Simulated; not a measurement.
# A CdBr2/MgBr2 heterostructure: alignment and tunnelling

Wanted: offsets, T(E) and decay with thickness for CdBr2/MgBr2. The lead is CdBr2 1T layers and the layer set into it MgBr2 1T layers, on a common net of side 3.83 Å (-4.2 % and +0.0 % against typed lattice constants near PBE's). Layer spacings come from each crystal relaxed along the normal on that net, and the joins take the mean spacing. The first steps treat the bulk crystals alone.

Main program and level: unnamed code; PBE+D3(BJ) DFT, plane waves, PAW files, in the first sound run; inputs show where later runs differ.

## 1. Starting point

The structure is trigonal, space group P-3m1 (No. 164). Conventional cell: a = 3.830 Å, b = 3.830 Å, c = 6.270 Å, α = 90.00°, β = 90.00°, γ = 120.00°. Nearest to Br lie 3 Cd at 2.70 Å. Cd has 6 Br at 2.70 Å nearest. Farther neighbours and most contacts between anions are not listed.

## 2. Relaxing along the normal, strain -0.0425, crystal CdBr2 1T layers

The crystal is held to the common net and relaxed along the normal.

The input, input.yaml:

```yaml
crystal:
  lattice:
    - [3.83, 0.0, 0.0]
    - [-1.915, 3.3168772965, 0.0]
    - [0.0, 0.0, 6.27]
  atoms:
    - { symbol: Br, position: [0.3333333333, 0.6666666667, 0.0] }
    - { symbol: Cd, position: [0.0, 0.0, 0.2472089314] }
    - { symbol: Br, position: [0.6666666667, 0.3333333333, 0.4944178628] }
kpoints:
  mp_grid: { grid: [8, 8, 4] }
scf:
  occupations: { method: fixed }
  max_iter: 120
hamiltonian:
  xc: pbe
  dispersion: d3bj
output: {}
relax:
  f_tol: 0.01
  max_steps: 40
  cell: { fix: [a, b, angles] }
```

Command:

```sh
$ dft run input.yaml --threads 4 --pin off --max-ram 10240MiB --backend cpu --events-out ev --progress --plain --runs-dir out
```

Numbers of over 12 decimals in the logs are rounded to 6 here.

Output:

```text
Engine: dft, x86_64-unknown-linux-gnu
Pseudopotentials: kind: paw
Pseudopotential: Br, paw, valence charge 7, recommended cutoff 420 eV (normal), Br.paw
Pseudopotential: Cd, paw, valence charge 20, recommended cutoff 420 eV (normal), Cd.paw
Functional definition: PBE
  parameter kappa = 0.804
  parameter beta = 0.066725
  exchange = pbe_x(kappa = kappa, mu = beta*pi^2/3)
  correlation = pbe_c(beta = beta)
Crystal: 3 atoms, lattice volume = 79.652 Å³
Basis set: ecut = 420 eV, 1545 PW (Γ), exchange–correlation on 54×54×90 points (8 copies of the dense FFT grid, shifted against one another)
Bands: 21, of which v1, the nominal top of the filled ones, is band 17 counted from 1 (16 counted from 0)
Symmetry: 12 space group operations
Space group: P-3m1 (ITA 164), of the structure as read, at distance tolerance 4.3e-5 Å
k-points: 35 of 256
Non-local potential: Br, projectors of the file, l = 0: 2, l = 1: 2, l = 2: 2
Non-local potential: Cd, projectors of the file, l = 0: 3, l = 1: 2, l = 2: 2, l = 3: 1
PAW form: soft (Blöchl's): semilocal exchange-correlation on the pseudo side does not see the compensation charge
PAW one-centre angular grid: Br, 110 points (default); XC on 64 Gauss nodes
PAW one-centre angular grid: Cd, 590 points (default); XC on 64 Gauss nodes
Initial density: superposition of atomic densities (neutral atoms: chi_scale 0, normalization atom), corrected by the library's trained network
Initial wavefunctions: pseudopotential atomic-orbital guess
Functional: x = pbe(κ = 0.804, μ = 0.219515), c = pbe(β = 0.066725)
SCF iter   1: F=—  HF=-13824.110513 eV  |F-HF|=—  |Δ(HF+E_count)|=         —  Δρ=4.86e-4  dr2=1.15e-4  ethr=1.77e-3  ⟨swp⟩=5.3  Hψ=2987  notcnv=0  defer=69
preconditioner: auto → Resta (q_TF=auto, 2.367 Å⁻¹)  ε∞=3.9  [insulator: Δε(μ)=3.132 eV  Ē_g=12.440 eV  n_scr=22 (ndim 8)  ℏωp=21.2 eV  f_vac=0.074  ε∞_Penn≈3.9]
SCF iter   2: F=—  HF=-13824.111178 eV  |F-HF|=—  |Δ(HF+E_count)|=   6.65e-4  Δρ=3.26e-4  dr2=4.72e-5  ethr=3.37e-7  ⟨swp⟩=4.2  Hψ=2380  notcnv=0  defer=70
SCF iter   3: F=—  HF=-13824.111230 eV  |F-HF|=—  |Δ(HF+E_count)|=   5.19e-5  Δρ=1.41e-4  dr2=8.45e-6  ethr=1.39e-7  ⟨swp⟩=2.8  Hψ=1257  notcnv=0  defer=69
SCF iter   4: F=—  HF=-13824.111247 eV  |F-HF|=—  |Δ(HF+E_count)|=   1.64e-5  Δρ=2.72e-5  dr2=6.39e-7  ethr=2.48e-8  ⟨swp⟩=2.0  Hψ=1190  notcnv=0  defer=70
SCF iter   5: F=—  HF=-13824.111247 eV  |F-HF|=—  |Δ(HF+E_count)|=   4.01e-7  Δρ=1.47e-5  dr2=1.58e-7  ethr=1.88e-9  ⟨swp⟩=2.1  Hψ=1153  notcnv=0  defer=70
SCF iter   6: F=-13824.111247 eV  HF=-13824.111247 eV  |F-HF|=1.60e-8  |Δ(HF+E_count)|=   2.20e-7  Δρ=2.31e-6  dr2=6.52e-9  ethr=2.94e-10  ⟨swp⟩=5.0  Hψ=2804  notcnv=0
SCF 1 converged in 6 iterations: F = -13824.111247 eV  dr2 = 6.52e-9
  greatest PAW one-centre occupation: 1.000 electrons in one spin orbital (limit 2), on the Cd atom at site 1 (counted from 0), in its partial waves of l = 0
relax step   1: F+E_penalty+E_count = -13824.11124734 eV  Δ(F+E_penalty+E_count) = +0.000e0 eV  max|allowed force component| = 7.180e-1 eV/Å  Δτ_max = 0.0000 Å  P = +5.447 GPa  Ω = 79.652 Å³  fix = [a, b, alpha, beta, gamma]  reactions: a +5.889, b +5.889 GPa  (6 SCF iters, dr2 threshold 1.00e-7 eV, accepted)
Crystal: 3 atoms, lattice volume = 80.726 Å³
Basis set: ecut = 420 eV, 1581 PW (Γ), exchange–correlation on 54×54×90 points (8 copies of the dense FFT grid, shifted against one another)
Initial density: handed on by an earlier stage of this run
Initial wavefunctions: those handed on with the density
iter 1 solved again at ethr=1.75e-4 eV; its pass at ethr=3.10e-3 eV (dr2=5.95e-2 eV) is discarded
SCF iter   1: F=—  HF=-13824.108736 eV  |F-HF|=—  |Δ(HF+E_count)|=         —  Δρ=6.28e-3  dr2=6.54e-2  ethr=1.75e-4  ⟨swp⟩=1.2  Hψ=3873  notcnv=0  defer=32
automatic band count: iteration 1 solves 20 bands in place of 21: the levels show a gap, and the empty bands left out lie too high to hold charge; the band table lists the bands solved (type scf.n_extra_bands for more)
preconditioner: auto → Resta (q_TF=auto, 2.362 Å⁻¹)  ε∞=4.5  [insulator: Δε(μ)=2.332 eV  Ē_g=11.269 eV  n_scr=22 (ndim 8)  ℏωp=21.1 eV  f_vac=0.028  ε∞_Penn≈4.5]
SCF iter   2: F=—  HF=-13824.094903 eV  |F-HF|=—  |Δ(HF+E_count)|=   1.38e-2  Δρ=3.21e-3  dr2=1.36e-2  ethr=1.75e-4  ⟨swp⟩=2.0  Hψ=925  notcnv=0  defer=35
SCF iter   3: F=—  HF=-13824.092035 eV  |F-HF|=—  |Δ(HF+E_count)|=   2.87e-3  Δρ=8.38e-4  dr2=8.57e-4  ethr=3.99e-5  ⟨swp⟩=2.0  Hψ=1033  notcnv=0  defer=35
SCF iter   4: F=—  HF=-13824.092136 eV  |F-HF|=—  |Δ(HF+E_count)|=   1.01e-4  Δρ=2.92e-4  dr2=6.19e-5  ethr=2.52e-6  ⟨swp⟩=2.1  Hψ=1179  notcnv=0  defer=35
SCF iter   5: F=—  HF=-13824.092191 eV  |F-HF|=—  |Δ(HF+E_count)|=   5.48e-5  Δρ=1.19e-4  dr2=8.75e-6  ethr=1.82e-7  ⟨swp⟩=2.1  Hψ=1221  notcnv=0  defer=28
SCF iter   6: F=-13824.092197 eV  HF=-13824.092197 eV  |F-HF|=5.43e-7  |Δ(HF+E_count)|=   6.02e-6  Δρ=1.63e-5  dr2=2.56e-7  ethr=8.82e-10  ⟨swp⟩=4.1  Hψ=3510  notcnv=0
SCF 2 converged in 6 iterations: F = -13824.092197 eV  dr2 = 2.56e-7
relax step   2: F+E_penalty+E_count = -13824.09219716 eV  Δ(F+E_penalty+E_count) = +1.905e-2 eV  max|allowed force component| = 7.740e-1 eV/Å  Δτ_max = 0.1944 Å  P = -0.257 GPa  Ω = 80.726 Å³  energy of the carried Pulay correction = -2.054e-4 eV  fix = [a, b, alpha, beta, gamma]  (6 SCF iters, dr2 threshold 3.00e-7 eV, rejected (line search))
Crystal: 3 atoms, lattice volume = 81.511 Å³
Basis set: ecut = 420 eV, 1617 PW (Γ), exchange–correlation on 54×54×90 points (8 copies of the dense FFT grid, shifted against one another)
iter 1 solved again at ethr=8.21e-5 eV; its pass at ethr=3.10e-3 eV (dr2=2.79e-2 eV) is discarded
SCF iter   1: F=—  HF=-13824.193754 eV  |F-HF|=—  |Δ(HF+E_count)|=         —  Δρ=3.85e-3  dr2=2.54e-2  ethr=8.21e-5  ⟨swp⟩=1.9  Hψ=3651  notcnv=0  defer=34
automatic band count: iteration 1 solves 20 bands in place of 21: the levels show a gap, and the empty bands left out lie too high to hold charge; the band table lists the bands solved (type scf.n_extra_bands for more)
preconditioner: auto → Resta (q_TF=auto, 2.358 Å⁻¹)  ε∞=4.3  [insulator: Δε(μ)=2.792 eV  Ē_g=11.558 eV  n_scr=22 (ndim 8)  ℏωp=21.0 eV  f_vac=0.065  ε∞_Penn≈4.3]
SCF iter   2: F=—  HF=-13824.188241 eV  |F-HF|=—  |Δ(HF+E_count)|=   5.51e-3  Δρ=2.01e-3  dr2=5.76e-3  ethr=7.47e-5  ⟨swp⟩=2.0  Hψ=953  notcnv=0  defer=35
SCF iter   3: F=—  HF=-13824.186823 eV  |F-HF|=—  |Δ(HF+E_count)|=   1.42e-3  Δρ=5.22e-4  dr2=3.83e-4  ethr=1.69e-5  ⟨swp⟩=2.0  Hψ=1082  notcnv=0  defer=35
SCF iter   4: F=—  HF=-13824.186867 eV  |F-HF|=—  |Δ(HF+E_count)|=   4.46e-5  Δρ=2.38e-4  dr2=4.21e-5  ethr=1.13e-6  ⟨swp⟩=2.2  Hψ=1154  notcnv=0  defer=35
SCF iter   5: F=—  HF=-13824.186887 eV  |F-HF|=—  |Δ(HF+E_count)|=   2.01e-5  Δρ=7.57e-5  dr2=3.72e-6  ethr=1.24e-7  ⟨swp⟩=2.0  Hψ=1205  notcnv=0  defer=14
SCF iter   6: F=—  HF=-13824.186891 eV  |F-HF|=—  |Δ(HF+E_count)|=   4.14e-6  Δρ=1.02e-5  dr2=1.06e-7  ethr=1.09e-8  ⟨swp⟩=2.0  Hψ=1118  notcnv=0  defer=1
SCF iter   7: F=—  HF=-13824.186890 eV  |F-HF|=—  |Δ(HF+E_count)|=   1.53e-6  Δρ=2.25e-6  dr2=6.27e-9  ethr=3.13e-10  ⟨swp⟩=2.0  Hψ=1155  notcnv=0
SCF iter   8: F=—  HF=-13824.186890 eV  |F-HF|=—  |Δ(HF+E_count)|=   2.18e-8  Δρ=6.06e-7  dr2=4.78e-10  ethr=1.84e-11  ⟨swp⟩=2.1  Hψ=1132  notcnv=0
SCF iter   9: F=-13824.186890 eV  HF=-13824.186890 eV  |F-HF|=3.46e-11  |Δ(HF+E_count)|=   1.34e-9  Δρ=1.13e-7  dr2=1.20e-11  ethr=1.00e-12  ⟨swp⟩=5.8  Hψ=4238  notcnv=0
SCF 3 converged in 9 iterations: F = -13824.186890 eV  dr2 = 1.20e-11
relax step   3: F+E_penalty+E_count = -13824.18688989 eV  Δ(F+E_penalty+E_count) = -7.564e-2 eV  max|allowed force component| = 1.147e-2 eV/Å  Δτ_max = 0.0688 Å  P = +2.086 GPa  Ω = 81.511 Å³  energy of the carried Pulay correction = -3.528e-4 eV  fix = [a, b, alpha, beta, gamma]  reactions: a +2.955, b +2.955 GPa  (9 SCF iters, accepted)
[...]
relax step   4: F+E_penalty+E_count = -13824.18810547 eV  Δ(F+E_penalty+E_count) = -1.216e-3 eV  max|allowed force component| = 7.860e-3 eV/Å  Δτ_max = 0.0131 Å  P = +1.916 GPa  Ω = 82.330 Å³  energy of the carried Pulay correction = -5.039e-4 eV  fix = [a, b, alpha, beta, gamma]  reactions: a +2.828, b +2.828 GPa  (5 SCF iters, dr2 threshold 3.00e-7 eV, accepted)
[...]
relax step   5: F+E_penalty+E_count = -13824.18822234 eV  Δ(F+E_penalty+E_count) = -1.169e-4 eV  max|allowed force component| = 8.363e-4 eV/Å  Δτ_max = 0.0071 Å  P = +1.865 GPa  Ω = 82.722 Å³  energy of the carried Pulay correction = -5.755e-4 eV  fix = [a, b, alpha, beta, gamma]  reactions: a +2.791, b +2.791 GPa  (6 SCF iters, dr2 threshold 2.10e-8 eV, accepted)
Initial wavefunctions: pseudopotential atomic-orbital guess (no wavefunctions were taken with the density)
iter 1 solved again at ethr=2.99e-7 eV; its pass at ethr=3.10e-3 eV (dr2=1.02e-4 eV) is discarded
SCF iter   1: F=—  HF=-13824.188698 eV  |F-HF|=—  |Δ(HF+E_count)|=         —  Δρ=7.01e-5  dr2=7.04e-7  ethr=2.99e-7  ⟨swp⟩=4.3  Hψ=5296  notcnv=0  defer=70
preconditioner: auto → Resta (q_TF=auto, 2.353 Å⁻¹)  ε∞=3.9  [insulator: Δε(μ)=2.800 eV  Ē_g=12.154 eV  n_scr=22 (ndim 8)  ℏωp=20.8 eV  f_vac=0.074  ε∞_Penn≈3.9]
SCF iter   2: F=—  HF=-13824.188709 eV  |F-HF|=—  |Δ(HF+E_count)|=   1.12e-5  Δρ=3.32e-5  dr2=1.76e-7  ethr=2.07e-9  ⟨swp⟩=2.3  Hψ=1362  notcnv=0  defer=70
SCF iter   3: F=—  HF=-13824.188709 eV  |F-HF|=—  |Δ(HF+E_count)|=   2.64e-7  Δρ=8.35e-6  dr2=9.70e-9  ethr=5.19e-10  ⟨swp⟩=2.5  Hψ=1226  notcnv=0  defer=70
SCF iter   4: F=—  HF=-13824.188709 eV  |F-HF|=—  |Δ(HF+E_count)|=   1.60e-8  Δρ=5.80e-7  dr2=1.10e-10  ethr=2.85e-11  ⟨swp⟩=2.1  Hψ=1229  notcnv=0  defer=70
SCF iter   5: F=-13824.188709 eV  HF=-13824.188709 eV  |F-HF|=9.09e-12  |Δ(HF+E_count)|=  2.31e-10  Δρ=1.52e-7  dr2=1.45e-11  ethr=1.00e-12  ⟨swp⟩=7.0  Hψ=3913  notcnv=0
SCF 6 converged in 5 iterations: F = -13824.188709 eV  dr2 = 1.45e-11
relax step   6: F+E_penalty+E_count = -13824.18870932 eV  Δ(F+E_penalty+E_count) = -4.870e-4 eV  max|allowed force component| = 8.930e-4 eV/Å  Δτ_max = 0.0000 Å  P = +1.859 GPa  Ω = 82.722 Å³  fix = [a, b, alpha, beta, gamma]  reactions: a +2.787, b +2.787 GPa  stress off target by 1.09e-3 GPa on what of the cell is left free  SCF on the basis re-selected at this cell (its energy is not comparable with the rows above)  (5 SCF iters)
basis re-selected at this cell: Δ(F+E_penalty+E_count) = -4.870e-4 eV, ΔP = -0.006 GPa vs the last step (what re-selecting the basis moved, of the pressure what is left beyond the Pulay correction that the steps carried, after the strain that the cell walked since its last selection, with what the two solves' SCF thresholds leave and, on support functions, any second-order correction that the steps lacked; it is no m [...]
SCF converged after 5 iterations
Free energy (F): -13824.188709 eV
Harris-Foulkes:  -13824.188709 eV  (|F-HF|=9.09e-12)
Internal energy: -13824.188709 eV  (E = F + TS)
E sigma→0 (E₀):  -13824.188709 eV
Fermi energy:    4.939174 eV
--- Per-component energies (eV) ---
  E_band       = -550.763550
  E_kinetic    = 772.224454
  E_local      = -5195.934422  (includes V_loc(G=0)·N_el)
  E_nonlocal   = 175.906126
  E_hartree    = 2345.506645
  E_xc         = -705.129541
  E_vxc        = -428.053496  (∫ρ·V_xc dr)
  E_paw        = -8578.306563  (= ΣΔE_a)
  E_vpaw       = -565.919739  (= ΣTr[D̂ρ^β])
  E_aug_tail   = 0.000013  (compensation charges beyond the density's cutoff)
  E_ewald      = -2637.582412
  E_disp       = -0.873009  (pairwise vdW)
  E_smearing   = -0.000000  (= −TS)
  E_closure    = -0.000000  (closes the sum)
  Σ components = -13824.188709   (vs F -13824.188709, Δ=0.00e0)
--- Forces (eV/Å), atoms counted from 1 ---
  atom   1  Br     0.00000000    -0.00000000     0.00089295
  atom   2  Cd     0.00000000     0.00000000     0.00000000
  atom   3  Br    -0.00000000     0.00000000    -0.00089295
  max |Σ_I F_I| component: 3.70e-17 eV/Å
--- Stress (GPa, compression-positive) ---
        2.787320       0.000000      -0.000000
        0.000000       2.787320       0.000000
       -0.000000       0.000000       0.001094
  P = ⅓ Tr σ = 1.8586 GPa (18.586 kbar)
--- Relaxed structure (5 steps of the walk, 4 accepted, 1 SCFs on fresh bases) ---
  F+E_penalty+E_count = -13824.18870932 eV   max|allowed force component| = 8.930e-4 eV/Å   (the final SCF, on the basis selected at the relaxed cell)
  cell:  # Å, volume = 82.7223 Å³
    - [3.830000, 0, 0]
    - [-1.915000, 3.316877, 0]
    - [0, 0, 6.511702]
  atoms:
    - { symbol: Br, position: [0.333333, 0.666667, -0.0077451] }
    - { symbol: Cd, position: [0, 0, 0.247209] }
    - { symbol: Br, position: [0.666667, 0.333333, 0.502163] }
```

It took 4 s on 4 threads of Intel Xeon Platinum 8488C (Sapphire Rapids), shared host; peak memory 0.46 GiB.

The steps of the relaxation:

```
step  energy less that of the first step (eV)  largest force component (eV/Å)  pressure (GPa)  volume (Å³)
   1                                   0.0000                          0.7180            5.45        79.65
   2                                   0.0191                          0.7740           -0.26        80.73
   3                                  -0.0756                          0.0115            2.09        81.51
   4                                  -0.0769                          0.0079            1.92        82.33
   5                                  -0.0770                          0.0008            1.86        82.72
  6*                                  -0.0775                          0.0009            1.86        82.72
```

Relaxation steps marked * repeat the geometry before them on a plane-wave basis chosen anew for their cell, so energy and pressure can jump there. Relaxation step 2 was tried and not accepted.

Forces are held to the 12 operations that the run works with; a distortion that breaks them can't arise in this run.

```
conventional cell, symmetrised  before  after  change
                         a (Å)   3.830  3.830  +0.0 %
                         b (Å)   3.830  3.830  +0.0 %
                         c (Å)   6.270  6.512  +3.9 %
              volume (Å³/atom)   26.55  27.57  +3.9 %
```

The atoms that moved most (Å, as changes of fractional coordinates times the final cell):

```
atom     dx     dy      dz  length
 Br1  0.000  0.000  -0.050   0.050
 Br3  0.000  0.000   0.050   0.050
```

Final coordinates:

```xyz
3
Lattice="3.8300 0.0000 0.0000 -1.9150 3.3169 0.0000 0.0000 0.0000 6.5117" Properties=species:S:1:pos:R:3 pbc="T T T"
Br    0.0000    2.2113   -0.0504
Cd    0.0000    0.0000    1.6098
Br    1.9150    1.1056    3.2699
```

This step gave:

```yaml
free_energy: -13824.1887 eV
fermi_energy: 4.939 eV
pressure: 1.859 GPa
```

The relaxation ends with a largest force component of 8.9e-4 eV/Å.

## 3. The bulk crystal and its band edges, strain -0.0425, crystal CdBr2 1T layers

This step: PBE DFT, plane waves, PAW files.

The band edges of this cell are searched, off the mesh as well.

The input, input.yaml:

```yaml
crystal:
  lattice:
    - [3.83, 0.0, 0.0]
    - [-1.915, 3.3168772965, 0.0]
    - [0.0, 0.0, 6.5117020414]
  atoms:
    - { symbol: Br, position: [0.3333333333, 0.6666666667, -0.0077451006] }
    - { symbol: Cd, position: [0.0, 0.0, 0.2472089314] }
    - { symbol: Br, position: [0.6666666667, 0.3333333333, 0.5021629634] }
kpoints:
  mp_grid: { grid: [8, 8, 4] }
  band_path: { path: [VBM, CBM], npoints: 24 }
scf:
  occupations: { method: fixed }
  max_iter: 120
hamiltonian:
  xc: pbe
output:
  eigenvalues: true
checkpoint:
  write: CdBr2.run
  compress: false
  write_wavefunctions: false
```

Output:

```text
[...]
Crystal: 3 atoms, lattice volume = 82.722 Å³
Basis set: ecut = 420 eV, 1629 PW (Γ)
Bands: 21, of which v1, the nominal top of the filled ones, is band 17 counted from 1 (16 counted from 0)
Symmetry: 12 space group operations
[...]
k-points: 35 of 256
[...]
SCF iter   1: F=—  HF=-13823.314810 eV  |F-HF|=—  |Δ(HF+E_count)|=         —  Δρ=4.98e-4  dr2=2.06e-4  ethr=1.77e-3  ⟨swp⟩=5.2  Hψ=2985  notcnv=0  defer=70
[...]
SCF iter   6: F=-13823.315754 eV  HF=-13823.315754 eV  |F-HF|=1.04e-8  |Δ(HF+E_count)|=   1.29e-7  Δρ=2.15e-6  dr2=5.14e-9  ethr=2.94e-10  ⟨swp⟩=7.5  Hψ=2827  notcnv=0
SCF 1 converged in 6 iterations: F = -13823.315754 eV  dr2 = 5.14e-9
[...]
NSCF: frozen V_eff on 34 k-points
[...]
SCF converged after 6 iterations
Free energy (F): -13823.315754 eV
[...]
Internal energy: -13823.315754 eV  (E = F + TS)
E sigma→0 (E₀):  -13823.315754 eV
Fermi energy:    4.939172 eV
[...]
--- Band table (eV; the first three rows and the last of 35) ---
  k-point 0: bands = [... 13 lower, 4.5059, 4.5059, 4.8175, 4.8175, 7.7395, 10.4754, 13.4979, 13.4979]
  k-point 1: bands = [... 13 lower, 4.4468, 4.4468, 4.8855, 4.8855, 8.3957, 10.4546, 13.4104, 13.4104]
  k-point 2: bands = [... 13 lower, 4.4020, 4.4020, 4.9392, 4.9392, 9.0737, 10.3457, 13.3285, 13.3285]
  k-point 34: bands = [... 13 lower, 2.4582, 2.7172, 4.3990, 4.4953, 9.2575, 11.1606, 11.6504, 13.7290]
```

The job ended after 1.8 s (4 threads; peak memory 0.43 GiB).

This step gave:

```yaml
free_energy: -13823.3158 eV
gap_on_the_k_mesh: 2.800 eV
gap_on_path: 2.800 eV, by band count; negative where bands overlap
edge_places_on_path: 0, 0.4825 1/A along the path
```

The electronic bands at the labelled points (eV, zero at the Fermi level (highest filled level under fixed occupations); v1 is the highest filled band, c1 the lowest empty one):

```
  point     v4     v3     v2     v1    c1    c2
    VBM  -0.54  -0.54   0.00   0.00  4.13  5.41
halfway  -0.49  -0.49  -0.05  -0.05  3.46  5.52
    CBM  -0.43  -0.43  -0.12  -0.12  2.80  5.54
```

The searched edges give 2.80 eV, as on the mesh.

(Continued in part 2 of 4.)

[Logs are printed without paths, hosts, clocks, repeated set-up lines and the standing remarks that a program may print on its own settings, such as how far it seeks lower states.]

[Hosts, paths, dates, database ids (printed as entryN), source tags and the programs' standing remarks are cut or masked in the printed files.]
